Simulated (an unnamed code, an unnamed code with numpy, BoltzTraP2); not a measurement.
# RbZnBr3 (invented, started as perovskite): deformation potentials from strained cells, part 2 of 2

Aim: how do the band edges of RbZnBr3 (invented, started as perovskite) move and split under small strains? The cell was relaxed beforehand at this level; its volume lies 10.7 % under that of the starting entry.

unnamed code; DFT PBEsol, scalar-relativistic, plane waves, PAW.

So far. Step 7 (Strained cell: along z, -0.5 %): The run ends at a pressure of 0.16 GPa.

### 8. Strained cell: shear along [111], +0.5 %

A shear along [111] gives the trigonal potential and C44.

The cell differs from the one that the last finished run ended in (c 5.173 → 5.200 Å, α 90.0 → 89.4°, β 90.0 → 89.4°, γ 90.0 → 89.4°).

File input.yaml:

```yaml
crystal:
  lattice:
    - [5.1993760199, 0.0259968801, 0.0259968801]
    - [0.0259968801, 5.1993760199, 0.0259968801]
    - [0.0259968801, 0.0259968801, 5.1993760199]
  atoms:
    - { symbol: Rb, position: [0.0, 0.0, 0.0] }
    - { symbol: Zn, position: [0.5, 0.5, 0.5] }
    - { symbol: Br, position: [0.5, 0.5, 0.0] }
    - { symbol: Br, position: [0.5, 0.0, 0.5] }
    - { symbol: Br, position: [0.0, 0.5, 0.5] }
kpoints:
  mp_grid: { grid: [6, 6, 6] }
hamiltonian:
  xc: pbesol
scf:
  occupations: { method: gaussian, width: 0.01 }
  n_extra_bands: 9
output:
  forces: true
  stress: true
  eigenvalues: true
  eigenstates: { kpoints: [[0.0, 0.0, 0.0], [0.5, 0.5, 0.5]] }
  write_potential: true
  volumetric_format: npy
```

On the command line:

```
dft run input.yaml --threads 4 --pin off --max-ram 9216MiB --backend cpu --events-out ev --progress --plain --runs-dir out
```

Numbers of over 12 decimals in the logs are rounded to 6 here.

What it wrote:

```text
[...]
Crystal: 5 atoms, lattice volume = 140.547 Å³
Basis set: ecut = 420 eV, 2753 PW (Γ), exchange–correlation on 72×72×72 points (8 copies of the dense FFT grid, shifted against one another)
Bands: 30, of which v1, the nominal top of the filled ones, is band 21 counted from 1 (20 counted from 0)
Symmetry: 12 space group operations
[...]
k-points: 32 of 216
[...]
k-point 0: bands = [... 17 lower, 2.8175, 3.1337, 3.2114, 3.2114, 3.8346, 8.2240, 9.4414, 9.4414, ... 5 higher]
  k-point 1: bands = [... 17 lower, 2.7093, 2.7433, 3.0832, 3.1451, 4.6920, 8.6356, 9.6716, 9.8009, ... 5 higher]
  k-point 2: bands = [... 17 lower, 2.5666, 2.5797, 2.9498, 3.0344, 6.1212, 9.5872, 10.2059, 10.6576, ... 5 higher]
  k-point 31: bands = [... 17 lower, 3.4224, 3.6762, 3.6899, 3.6899, 8.6797, 8.6797, 8.7729, 9.3463, ... 5 higher]
[key lines of the parts left out:]
SCF converged after 7 iterations
Free energy (F): -14713.079613 eV
Fermi energy:    3.762490 eV
P = ⅓ Tr σ = -0.0021 GPa (-0.021 kbar)
```

It took 1.9 s on 4 threads of Intel Xeon Platinum 8488C (Sapphire Rapids), shared host; peak memory 0.52 GiB.

From the run's Fermi level; bands 1 to 21 are filled. Levels at the listed points:

| k1 | k2 | k3 | band 19 (eV) | band 20 (eV) | band 21 (eV) | band 22 (eV) | band 23 (eV) | band 24 (eV) |
| --- | --- | --- | --- | --- | --- | --- | --- | --- |
| 0 | 0 | 0 | -0.6288 | -0.5511 | -0.5511 | 0.0721 | 4.462 | 5.679 |
| 0.5 | 0.5 | 0.5 | -0.0862 | -0.0726 | -0.0726 | 4.917 | 4.917 | 5.01 |

The run ends at a pressure of 0.00 GPa.

### 9. Strained cell: shear along [111], -0.5 %

The opposite sign, so that central differences cancel the even orders.

The cell differs from the one that the last finished run ended in (α 89.4 → 90.6°, β 89.4 → 90.6°, γ 89.4 → 90.6°).

Changes to input.yaml since step 8:

```diff
@@ -2,5 +2,5 @@
   lattice:
-    - [5.1993760199, 0.0259968801, 0.0259968801]
-    - [0.0259968801, 5.1993760199, 0.0259968801]
-    - [0.0259968801, 0.0259968801, 5.1993760199]
+    - [5.1993760199, -0.0259968801, -0.0259968801]
+    - [-0.0259968801, 5.1993760199, -0.0259968801]
+    - [-0.0259968801, -0.0259968801, 5.1993760199]
   atoms:
```

What it wrote:

```text
[...]
Crystal: 5 atoms, lattice volume = 140.547 Å³
Basis set: ecut = 420 eV, 2775 PW (Γ), exchange–correlation on 72×72×72 points (8 copies of the dense FFT grid, shifted against one another)
Bands: 30, of which v1, the nominal top of the filled ones, is band 21 counted from 1 (20 counted from 0)
Symmetry: 12 space group operations
[...]
k-points: 32 of 216
[...]
k-point 0: bands = [... 17 lower, 2.7943, 3.1631, 3.1631, 3.2318, 3.8346, 8.2240, 9.4413, 9.4413, ... 5 higher]
  k-point 1: bands = [... 17 lower, 2.7219, 2.7367, 3.0844, 3.1440, 4.6920, 8.6356, 9.6716, 9.8008, ... 5 higher]
  k-point 2: bands = [... 17 lower, 2.5734, 2.5736, 2.9505, 3.0338, 6.1212, 9.5873, 10.2058, 10.6576, ... 5 higher]
  k-point 31: bands = [... 17 lower, 3.4223, 3.6837, 3.6837, 3.6888, 8.6479, 8.7423, 8.7423, 9.3463, ... 5 higher]
[key lines of the parts left out:]
SCF converged after 7 iterations
Free energy (F): -14713.079615 eV
Fermi energy:    3.761721 eV
P = ⅓ Tr σ = -0.0022 GPa (-0.022 kbar)
```

It took 1.9 s on 4 threads; peak memory 0.55 GiB.

From the run's Fermi level; bands 1 to 21 are filled. Levels at the listed points:

| k1 | k2 | k3 | band 19 (eV) | band 20 (eV) | band 21 (eV) | band 22 (eV) | band 23 (eV) | band 24 (eV) |
| --- | --- | --- | --- | --- | --- | --- | --- | --- |
| 0 | 0 | 0 | -0.5986 | -0.5986 | -0.5299 | 0.0729 | 4.462 | 5.68 |
| 0.5 | 0.5 | 0.5 | -0.078 | -0.078 | -0.0729 | 4.886 | 4.981 | 4.981 |

The run ends at a pressure of 0.00 GPa.

### 10. Deformation potentials

Levels of different cells share no zero. Differences between bands need none; single edges are taken against the potential at the nuclei and a deep semicore band.

This step: DFT PBEsol, scalar-relativistic, plane waves, PAW (unnamed code with numpy post-processing).

This step gave:

| Item | Value |
| --- | --- |
| bulk modulus | 33.5 GPa |
| conduction volume potential | -1.615 eV, from the deepest semicore band |
| valence volume potential | 0.386 eV, from the deepest semicore band |
| C11 | 54.8 GPa |
| C12 | 22.9 GPa |
| C44 | 17.6 GPa |
| effective acoustic potentials | 1.61 eV, electrons, as the scattering model takes them: the volume part, with a shear part where a uniaxial potential or b and d were obtained; below cubic symmetry the r.m.s. over the strain directions that were run, each counted once |
| volume deformation potential of the gap | -2 eV, dE_gap/dlnV |
| pressure coefficient of the gap | 59.7 meV/GPa |

Central differences at +-0.005; hydro per unit volume strain; trig: xy = yz = xz; mean over a degenerate set; potential at the nuclei: smooth potential under a Gaussian of 0.2 Å, mean over atoms; neither reference gives absolute potentials. Deformation, by row:

| strain | band | point | kx (Å⁻¹) | ky (Å⁻¹) | kz (Å⁻¹) | dE/d(strain), from the electrostatic potential at the nuclei (eV) | the same from the deepest semicore band (eV) | lowest branch less the mean (eV) | highest branch less the mean (eV) |
| --- | --- | --- | --- | --- | --- | --- | --- | --- | --- |
| hydro | conduction | Γ | 0 | 0 | 0 | -2.995 | -1.615 | - | - |
| hydro | valence | R | -0.604 | -0.604 | -0.604 | -0.995 | 0.386 | 0 | 0 |
| zz | conduction | Γ | 0 | 0 | 0 | -2.999 | -1.616 | - | - |
| zz | valence | R | -0.604 | -0.604 | -0.604 | -0.996 | 0.387 | -0.781 | 1.561 |
| trig | conduction | Γ | 0 | 0 | 0 | 0.003 | 0.003 | - | - |
| trig | valence | R | -0.604 | -0.604 | -0.604 | -0.007 | -0.007 | -1.253 | 0.626 |

One per cent more volume, by uniform scaling, moves the gap of 0.15 eV by -20 meV.

### 11. Results

| Property | Result |
| --- | --- |
| bulk modulus | 33.5 GPa |
| conduction volume potential | -1.615 eV, from the deepest semicore band |
| valence volume potential | 0.386 eV, from the deepest semicore band |
| C11 | 54.8 GPa |
| C12 | 22.9 GPa |
| C44 | 17.6 GPa |
| effective acoustic potentials | 1.61 eV, electrons, as the scattering model takes them: the volume part, with a shear part where a uniaxial potential or b and d were obtained; below cubic symmetry the r.m.s. over the strain directions that were run, each counted once |
| volume deformation potential of the gap | -2 eV, dE_gap/dlnV |
| pressure coefficient of the gap | 59.7 meV/GPa |

**Reading.** The gap changes by -2.00 eV per unit of uniform volume strain, and by 60 meV per GPa of hydrostatic pressure. Uniform shrinking of the cell opens the gap. Differences between bands need no reference. Shifts of a single edge depend on the reference, and neither one used here is absolute. Spin–orbit coupling is left out, which can shift and split bands of the heavier elements. The structure was built on a prototype and is not known to exist; its stability against other structures was not tested.

[Launcher and loader lines and one remark on files are left out of these logs.]

[Logs are printed without paths, hosts, clocks, repeated set-up lines and the standing remarks that a program may print on its own settings, such as how far it seeks lower states.]

[Hosts, paths, dates, database ids (printed as entryN), source tags and the programs' standing remarks are cut or masked in the printed files.]
